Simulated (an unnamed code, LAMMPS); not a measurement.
# Relaxing a frame of liquid N-methylformamide from 298 K (108 atoms), part 2 of 3

Aim: bring a frame of liquid N-methylformamide from 298 K (108 atoms) to a nearby minimum of the energy and see what moves.

unnamed code; Kohn-Sham DFT, PBE+D4, PAW (set soft_2), plane waves.

The cell: 24 C, 12 N, 12 O and 60 H. The network of contacts between molecules at the start is that of the classical potential that made the cell. Sampling is at Γ alone, for a cell whose shortest periodic width is 11 Å.

So far. Step 3 (Single point at the start): Neighbours are counted within 1.34 Å (H-C), 1.27 Å (H-N), 1.79 Å (C-N), 1.68 Å (C-O).

**4. Cell and atoms relaxed**

The cell is relaxed with the atoms, since the starting lattice needn't suit this functional.

input.yaml reads:

```yaml
crystal:
  lattice:
    - [10.55022, 0.0, 0.0]
    - [0.0, 10.55022, 0.0]
    - [0.0, 0.0, 10.55022]
  atoms:
    [... the 108 atom lines of step 3 ...]
kpoints:
  mp_grid: { grid: [1, 1, 1] }
hamiltonian:
  xc: pbe
  dispersion: d4
scf:
  occupations: { method: fermi_dirac, width: 0.05 }
output:
  forces: true
relax:
  f_tol: 0.03
  max_steps: 200
  cell: {}
```

On the command line:

```console
> dft run input.yaml --threads 4 --pin off --max-ram 8192MiB --backend cpu --events-out ev --progress --plain --runs-dir out
```

Numbers of over 12 decimals in the logs are rounded to 6 here.

Output:

```text
[...]
Crystal: 108 atoms, lattice volume = 1174.315 Å³
Basis set: ecut = 420 eV, 22983 PW (Γ), exchange–correlation on 144×144×144 points (8 copies of the dense FFT grid, shifted against one another)
Bands: 252, of which v1, the nominal top of the filled ones, is band 144 counted from 1 (143 counted from 0)
Symmetry: 1 space group operations
[...]
k-points: 1
[...]
SCF iter   1: F=—  HF=-18401.735596 eV  |F-HF|=—  |Δ(HF+E_count)|=         —  Δρ=6.77e-3  dr2=4.69e-1  ethr=1.77e-3  ⟨swp⟩=6.0  Hψ=1166  notcnv=0  defer=24
[...]
SCF iter  10: F=-18401.652372 eV  HF=-18401.652372 eV  |F-HF|=1.07e-8  |Δ(HF+E_count)|=   3.17e-8  Δρ=2.26e-6  dr2=6.02e-8  ethr=3.47e-11  ⟨swp⟩=3.0  Hψ=767  notcnv=0
SCF 1 converged in 10 iterations: F = -18401.652372 eV  dr2 = 6.02e-8
[...]
relax step   1: F+E_penalty+E_count = -18401.65237188 eV  Δ(F+E_penalty+E_count) = +0.000e0 eV  max|allowed force component| = 5.784e0 eV/Å  Δτ_max = 0.0000 Å  P = +2.060 GPa  Ω = 1174.315 Å³  (10 SCF iters, dr2 threshold 1.00e-7 eV, accepted)
[... from here on, the SCF cycles and remarks between the steps are left out ...]
relax step   2: F+E_penalty+E_count = -18404.80819766 eV  Δ(F+E_penalty+E_count) = -3.156e0 eV  max|allowed force component| = 2.107e0 eV/Å  Δτ_max = 0.1972 Å  P = -0.503 GPa  Ω = 1215.112 Å³  energy of the carried Pulay correction = -1.100e-1 eV  (8 SCF iters, dr2 threshold 1.08e-5 eV, accepted)
relax step   3: F+E_penalty+E_count = -18405.62674771 eV  Δ(F+E_penalty+E_count) = -8.186e-1 eV  max|allowed force component| = 1.369e0 eV/Å  Δτ_max = 0.2000 Å  P = -0.430 GPa  Ω = 1193.107 Å³  energy of the carried Pulay correction = -5.114e-2 eV  (8 SCF iters, dr2 threshold 1.08e-5 eV, accepted)
relax step   4: F+E_penalty+E_count = -18406.20360534 eV  Δ(F+E_penalty+E_count) = -5.769e-1 eV  max|allowed force component| = 5.974e-1 eV/Å  Δτ_max = 0.1932 Å  P = -0.584 GPa  Ω = 1187.452 Å³  energy of the carried Pulay correction = -3.584e-2 eV  (8 SCF iters, dr2 threshold 1.08e-5 eV, accepted)
relax step   5: F+E_penalty+E_count = -18406.36734789 eV  Δ(F+E_penalty+E_count) = -1.637e-1 eV  max|allowed force component| = 3.959e-1 eV/Å  Δτ_max = 0.1700 Å  P = -0.333 GPa  Ω = 1183.037 Å³  energy of the carried Pulay correction = -2.384e-2 eV  (7 SCF iters, dr2 threshold 1.08e-5 eV, accepted)
relax step   6: F+E_penalty+E_count = -18406.47411414 eV  Δ(F+E_penalty+E_count) = -1.068e-1 eV  max|allowed force component| = 3.462e-1 eV/Å  Δτ_max = 0.1919 Å  P = -0.139 GPa  Ω = 1180.816 Å³  energy of the carried Pulay correction = -1.779e-2 eV  (8 SCF iters, dr2 threshold 9.80e-6 eV, accepted)
relax step   7: F+E_penalty+E_count = -18406.54208027 eV  Δ(F+E_penalty+E_count) = -6.797e-2 eV  max|allowed force component| = 4.923e-1 eV/Å  Δτ_max = 0.1903 Å  P = -0.227 GPa  Ω = 1179.455 Å³  energy of the carried Pulay correction = -1.407e-2 eV  (8 SCF iters, dr2 threshold 7.49e-6 eV, accepted)
relax step   8: F+E_penalty+E_count = -18406.60064826 eV  Δ(F+E_penalty+E_count) = -5.857e-2 eV  max|allowed force component| = 2.823e-1 eV/Å  Δτ_max = 0.1475 Å  P = -0.037 GPa  Ω = 1180.270 Å³  energy of the carried Pulay correction = -1.630e-2 eV  (7 SCF iters, dr2 threshold 1.08e-5 eV, accepted)
relax step   9: F+E_penalty+E_count = -18406.60056522 eV  Δ(F+E_penalty+E_count) = +8.304e-5 eV  max|allowed force component| = 9.431e-1 eV/Å  Δτ_max = 0.1952 Å  P = -0.726 GPa  Ω = 1177.178 Å³  energy of the carried Pulay correction = -7.846e-3 eV  (8 SCF iters, dr2 threshold 4.98e-6 eV, rejected (line search))
relax step  10: F+E_penalty+E_count = -18406.63991031 eV  Δ(F+E_penalty+E_count) = -3.926e-2 eV  max|allowed force component| = 2.180e-1 eV/Å  Δτ_max = 0.0952 Å  P = +0.066 GPa  Ω = 1177.288 Å³  energy of the carried Pulay correction = -8.146e-3 eV  (12 SCF iters, accepted)
relax step  11: F+E_penalty+E_count = -18406.66761039 eV  Δ(F+E_penalty+E_count) = -2.770e-2 eV  max|allowed force component| = 2.040e-1 eV/Å  Δτ_max = 0.0971 Å  P = -0.141 GPa  Ω = 1175.367 Å³  energy of the carried Pulay correction = -2.885e-3 eV  (7 SCF iters, dr2 threshold 2.97e-6 eV, accepted)
relax step  12: F+E_penalty+E_count = -18406.67854411 eV  Δ(F+E_penalty+E_count) = -1.093e-2 eV  max|allowed force component| = 3.981e-1 eV/Å  Δτ_max = 0.1143 Å  P = -0.328 GPa  Ω = 1175.178 Å³  energy of the carried Pulay correction = -2.367e-3 eV  (8 SCF iters, dr2 threshold 2.60e-6 eV, accepted)
relax step  13: F+E_penalty+E_count = -18406.69258869 eV  Δ(F+E_penalty+E_count) = -1.404e-2 eV  max|allowed force component| = 1.313e-1 eV/Å  Δτ_max = 0.0332 Å  P = -0.066 GPa  Ω = 1176.097 Å³  energy of the carried Pulay correction = -4.884e-3 eV  (6 SCF iters, dr2 threshold 9.90e-6 eV, accepted)
relax step  14: F+E_penalty+E_count = -18406.69421692 eV  Δ(F+E_penalty+E_count) = -1.628e-3 eV  max|allowed force component| = 1.012e-1 eV/Å  Δτ_max = 0.2000 Å  P = -0.084 GPa  Ω = 1182.093 Å³  energy of the carried Pulay correction = -2.127e-2 eV  (9 SCF iters, dr2 threshold 1.08e-6 eV, accepted)
[...]
relax step 139: F+E_penalty+E_count = -18407.30215871 eV  Δ(F+E_penalty+E_count) = +1.425e-3 eV  max|allowed force component| = 6.306e-2 eV/Å  Δτ_max = 0.0938 Å  P = -0.003 GPa  Ω = 1127.333 Å³  energy of the carried Pulay correction = +5.210e-2 eV  (8 SCF iters, dr2 threshold 1.49e-7 eV, accepted)
relax step 140: F+E_penalty+E_count = -18407.30066437 eV  Δ(F+E_penalty+E_count) = +1.494e-3 eV  max|allowed force component| = 3.369e-2 eV/Å  Δτ_max = 0.0369 Å  P = +0.002 GPa  Ω = 1128.203 Å³  energy of the carried Pulay correction = +4.971e-2 eV  (7 SCF iters, dr2 threshold 2.49e-7 eV, accepted)
relax step 141: F+E_penalty+E_count = -18407.29657318 eV  Δ(F+E_penalty+E_count) = +4.091e-3 eV  max|allowed force component| = 1.178e-1 eV/Å  Δτ_max = 0.1356 Å  P = -0.041 GPa  Ω = 1129.538 Å³  energy of the carried Pulay correction = +4.616e-2 eV  (9 SCF iters, dr2 threshold 7.10e-8 eV, rejected (line search))
relax step 142: F+E_penalty+E_count = -18407.30145795 eV  Δ(F+E_penalty+E_count) = -7.936e-4 eV  max|allowed force component| = 9.444e-2 eV/Å  Δτ_max = 0.0662 Å  P = +0.014 GPa  Ω = 1128.268 Å³  energy of the carried Pulay correction = +4.964e-2 eV  (10 SCF iters, accepted)
relax step 143: F+E_penalty+E_count = -18407.30473791 eV  Δ(F+E_penalty+E_count) = -3.280e-3 eV  max|allowed force component| = 1.114e-1 eV/Å  Δτ_max = 0.0966 Å  P = -0.042 GPa  Ω = 1127.140 Å³  energy of the carried Pulay correction = +5.294e-2 eV  (8 SCF iters, dr2 threshold 5.57e-7 eV, rejected (line search))
relax step 144: F+E_penalty+E_count = -18407.30549075 eV  Δ(F+E_penalty+E_count) = -4.033e-3 eV  max|allowed force component| = 1.741e-2 eV/Å  Δτ_max = 0.0467 Å  P = -0.008 GPa  Ω = 1127.373 Å³  energy of the carried Pulay correction = +5.220e-2 eV  (10 SCF iters, accepted)
relax step 145: F+E_penalty+E_count = -18407.25704503 eV  Δ(F+E_penalty+E_count) = +4.845e-2 eV  max|allowed force component| = 1.822e-2 eV/Å  Δτ_max = 0.0000 Å  P = -0.036 GPa  Ω = 1127.373 Å³  stress off target by 9.57e-2 GPa  SCF on the basis re-selected at this cell (its energy is not comparable with the rows above)  (7 SCF iters)
relax step 146: F+E_penalty+E_count = -18407.26808348 eV  Δ(F+E_penalty+E_count) = -1.104e-2 eV  max|allowed force component| = 7.930e-2 eV/Å  Δτ_max = 0.0481 Å  P = -0.048 GPa  Ω = 1124.660 Å³  energy of the carried Pulay correction = +8.347e-3 eV  (9 SCF iters, dr2 threshold 2.29e-8 eV, accepted)
relax step 147: F+E_penalty+E_count = -18407.28763479 eV  Δ(F+E_penalty+E_count) = -1.955e-2 eV  max|allowed force component| = 7.979e-2 eV/Å  Δτ_max = 0.0340 Å  P = -0.025 GPa  Ω = 1119.124 Å³  energy of the carried Pulay correction = +2.520e-2 eV  (7 SCF iters, dr2 threshold 3.93e-7 eV, accepted)
relax step 148: F+E_penalty+E_count = -18407.29112968 eV  Δ(F+E_penalty+E_count) = -3.495e-3 eV  max|allowed force component| = 3.069e-2 eV/Å  Δτ_max = 0.0084 Å  P = -0.010 GPa  Ω = 1118.239 Å³  energy of the carried Pulay correction = +2.795e-2 eV  (6 SCF iters, dr2 threshold 3.98e-7 eV, accepted)
relax step 149: F+E_penalty+E_count = -18407.28284648 eV  Δ(F+E_penalty+E_count) = +8.283e-3 eV  max|allowed force component| = 1.360e-1 eV/Å  Δτ_max = 0.0571 Å  P = +0.025 GPa  Ω = 1119.087 Å³  energy of the carried Pulay correction = +2.573e-2 eV  (9 SCF iters, dr2 threshold 5.89e-8 eV, rejected (line search))
relax step 150: F+E_penalty+E_count = -18407.28827224 eV  Δ(F+E_penalty+E_count) = +2.857e-3 eV  max|allowed force component| = 1.265e-2 eV/Å  Δτ_max = 0.0285 Å  P = -0.007 GPa  Ω = 1119.650 Å³  energy of the carried Pulay correction = +2.403e-2 eV  (11 SCF iters, accepted)
relax step 151: F+E_penalty+E_count = -18407.26885945 eV  Δ(F+E_penalty+E_count) = +1.941e-2 eV  max|allowed force component| = 1.236e-2 eV/Å  Δτ_max = 0.0000 Å  P = -0.017 GPa  Ω = 1119.650 Å³  stress off target by 4.10e-2 GPa  SCF on the basis re-selected at this cell (its energy is not comparable with the rows above)  (6 SCF iters)
[...]
SCF converged after 6 iterations
Free energy (F): -18407.268859 eV
[...]
Internal energy: -18407.268859 eV  (E = F + TS)
E sigma→0 (E₀):  -18407.268859 eV
Fermi energy:    1.424569 eV
[...]
--- Forces (eV/Å), atoms counted from 1 ---
  atom   1  C     -0.00361795     0.00007789     0.00069872
  atom   2  N      0.00128445     0.00021030     0.00228860
  atom   3  C      0.00461273     0.00188808     0.00009726
  atom   4  O     -0.00133378    -0.00060990    -0.00016642
  atom   5  H      0.00031463     0.00012499     0.00100936
  atom   6  H     -0.00165348    -0.00008532    -0.00166022
  atom   7  H     -0.00190988    -0.00029792     0.00067957
  atom   8  H      0.00049998    -0.00257746    -0.00177630
  atom   9  H     -0.00092375     0.00035342     0.00029676
  atom  10  C     -0.00089432    -0.00138168     0.00198185
  atom  11  N     -0.00419037    -0.00174332    -0.00054041
  atom  12  C     -0.00053448     0.00719262    -0.00084837
  atom  13  O     -0.00040433    -0.00228847     0.00409788
  atom  14  H      0.00361539    -0.00014996     0.00129830
[...]
atom 107  H      0.00319716     0.00122193    -0.00218841
  atom 108  H      0.00155028    -0.00118379     0.00260938
  max |Σ_I F_I| component: 1.08e-5 eV/Å
--- Stress (GPa, compression-positive) ---
       -0.004495      -0.009655      -0.029516
       -0.009655      -0.030788       0.010751
       -0.029516       0.010751      -0.015972
  P = ⅓ Tr σ = -0.0171 GPa (-0.171 kbar)
--- Relaxed structure (148 steps of the walk, 130 accepted, 3 SCFs on fresh bases) ---
  F+E_penalty+E_count = -18407.26885945 eV   max|allowed force component| = 1.236e-2 eV/Å   (the final SCF, on the basis selected at the relaxed cell)
  cell:  # Å, volume = 1119.6498 Å³
    - [10.608018, -0.105874, -0.474900]
    - [-0.105874, 10.110204, -0.107407]
    - [-0.474900, -0.107407, 10.463297]
  atoms:
    - { symbol: C, position: [0.985939, 0.131322, 0.169730] }
    - { symbol: N, position: [0.968160, 0.223346, 0.274584] }
    - { symbol: C, position: [1.042010, 0.330074, 0.303141] }
    - { symbol: O, position: [0.135730, 0.362007, 0.244861] }
[...]
- { symbol: H, position: [0.589517, 0.347607, 0.958667] }
```

Run time: 20 min. Hardware: 4 threads of Arm Neoverse V2, shared host; peak memory 1.2 GiB; 75 min of CPU time.

Relaxation path (22 of 151):

```csv
step,energy less that of the first step (eV),largest force component (eV/Å),pressure (GPa),volume (Å³)
1,0.0000,5.7839,2.06,1174.31
8,-4.9483,0.2823,-0.04,1180.27
15,-5.0690,0.2220,-0.26,1178.43
22,-5.1803,0.2841,-0.18,1164.68
30,-5.2445,0.1347,-0.05,1163.09
37,-5.2992,0.0557,0.00,1160.50
44,-5.3256,0.1426,0.08,1161.93
51,-5.3281,0.4389,-0.15,1161.78
58,-5.3449,0.1911,-0.06,1161.87
65,-5.3579,0.1520,-0.04,1160.40
72,-5.3686,0.1769,-0.06,1160.77
80,-5.3787,0.1434,-0.09,1163.45
87,-5.4031,0.1705,0.04,1163.01
94,-5.4365,0.2020,-0.18,1160.56
101,-5.5155,0.0830,-0.11,1152.86
108,-5.5745,0.1213,-0.11,1148.35
115,-5.6029,0.0351,-0.01,1146.39
122,-5.6159,0.0711,-0.02,1145.08
130,-5.6370,0.1692,0.03,1126.66
137,-5.6491,0.0312,-0.01,1126.57
144,-5.6531,0.0174,-0.01,1127.37
151*,-5.6165,0.0124,-0.02,1119.65
```

Relaxation steps marked * repeat the geometry before them on a plane-wave basis chosen anew for their cell, so energy and pressure can jump there. Other such steps can lie between the rows shown. Relaxation steps 9, 19, 26, 36, 44, 51, 56, 60 and 10 more were tried and not accepted.

```csv
cell as run,before,after,change
a (Å),10.550,10.619,+0.7 %
b (Å),10.550,10.111,-4.2 %
c (Å),10.550,10.475,-0.7 %
α (°),90.00,91.17,+1.3 %
β (°),90.00,95.16,+5.7 %
γ (°),90.00,91.14,+1.3 %
volume (Å³/atom),10.87,10.37,-4.7 %
```

The atoms that moved most (Å, as changes of fractional coordinates times the final cell):

```csv
atom,dx,dy,dz,length
H87,1.722,-0.663,-2.237,2.899
H33,-2.393,-0.056,1.279,2.714
H88,1.948,-0.970,-0.837,2.331
H106,2.251,0.173,0.063,2.259
O76,-1.619,-0.104,-1.355,2.114
H86,1.461,-0.504,-1.347,2.050
C82,1.435,-0.560,-1.333,2.037
H32,-1.745,0.049,-0.730,1.892
```

The relaxation changed the energy by -52.0 meV/atom, and atoms moved by 1.2 Å r.m.s., 2.9 Å at most.

**5. Distances and neighbours after relaxation**

Bonds before and after, by the cutoffs listed below:

```csv
pair,bonds before,bonds after,mean before (Å),mean after (Å),spread before (Å),spread after (Å)
H-C,48,48,1.104,1.100,0.027,0.005
H-N,12,12,1.008,1.030,0.032,0.005
C-N,24,24,1.400,1.395,0.043,0.057
C-O,12,12,1.216,1.245,0.021,0.006
```

Density 1.05 g/cm³, 10.37 Å³ an atom.

g(r), total and by pair (bins of 0.2 Å):

```csv
r (Å),total,H-H,H-C,H-N,H-O,C-C,C-N
1.00,3.06,0.00,8.85,7.05,0.00,0.00,0.00
1.20,1.50,0.00,3.67,0.00,0.00,0.00,0.00
1.40,0.94,0.00,0.00,0.00,0.00,0.00,19.15
1.60,0.00,0.00,0.00,0.00,0.00,0.00,0.00
1.80,1.08,2.83,0.00,0.00,1.67,0.00,0.00
2.00,0.98,0.00,0.90,3.94,2.22,0.00,0.00
2.20,0.99,0.77,0.81,2.88,0.24,0.00,0.00
2.40,0.58,0.89,0.00,0.00,1.16,3.06,0.00
2.60,0.65,1.18,0.55,0.00,1.19,0.00,0.00
2.80,1.03,1.29,1.05,0.39,0.87,0.00,0.00
3.00,0.78,1.01,0.92,0.81,0.97,0.00,0.00
3.20,0.85,0.81,1.17,0.90,1.45,0.00,0.00
3.40,1.07,0.57,1.73,1.46,0.86,0.92,0.78
3.60,1.09,1.01,1.10,0.82,1.14,1.06,1.19
3.80,1.05,1.06,0.90,0.55,1.33,0.85,1.81
4.00,1.07,1.02,1.13,0.97,1.35,1.94,0.97
4.20,1.06,1.27,0.83,0.84,1.01,1.58,1.05
4.40,1.09,1.00,0.93,1.31,1.15,1.69,1.37
4.60,1.06,1.11,1.01,1.25,0.91,1.25,0.81
4.80,0.99,0.84,1.05,1.07,0.65,1.35,1.61
5.00,0.95,0.96,0.86,1.06,0.69,0.74,1.23
```

Bonds by pair of elements; cutoffs follow the first minimum of g(r), held within bounds set by covalent radii, and pairs that aren't listed don't count as bonded:

```csv
pair A-B,cutoff (Å),bonds,mean length (Å),spread (Å),shortest (Å),B about A,A about B
H-C,1.34,48,1.1,0.005,1.09,0.8,2
H-N,1.27,12,1.03,0.005,1.02,0.2,1
C-N,1.79,24,1.40,0.057,1.33,1,2
C-O,1.68,12,1.25,0.006,1.23,0.5,1
```

How many atoms have how many bonded neighbours:

```csv
element,mean,1,3,4
C,3.5,0,12,12
H,1,60,0,0
N,3,0,12,0
O,1,12,0,0
```

Bond angles, per cent of each kind in bins of 5°:

```csv
angle (°),H-C-N,H-C-H,C-N-H,N-C-O,H-C-O
105–110,33.3,97.2,0.0,0.0,0.0
110–115,66.7,2.8,0.0,0.0,0.0
115–120,0.0,0.0,95.8,0.0,0.0
120–125,0.0,0.0,4.2,16.7,100.0
125–130,0.0,0.0,0.0,83.3,0.0
```

Bond angles (no mean is given where the spread exceeds 20°):

```csv
angle,count,mean (°),spread (°)
H-C-N,48,111,1.6
H-C-H,36,109,0.6
C-N-H,24,118,1.1
N-C-O,12,125,0.5
H-C-O,12,122,0.4
```

Bond length by coordination (bonds to H left out):

```csv
element,coordination,atoms,mean bond length (Å)
C,3,12,1.29
C,4,12,1.45
```

By these cutoffs 50 % of C atoms have 3 and as many 4, all H atoms have 1, all N atoms have 3 and all O atoms have 1 bonded neighbour. The H-C-N angle averages 111° with a spread of 1.6°.

[end of part 2 of 3]

[Logs are printed without paths, hosts, clocks, repeated set-up lines and the standing remarks that a program may print on its own settings, such as how far it seeks lower states.]

[Hosts, paths, dates, database ids (printed as entryN), source tags and the programs' standing remarks are cut or masked in the printed files.]
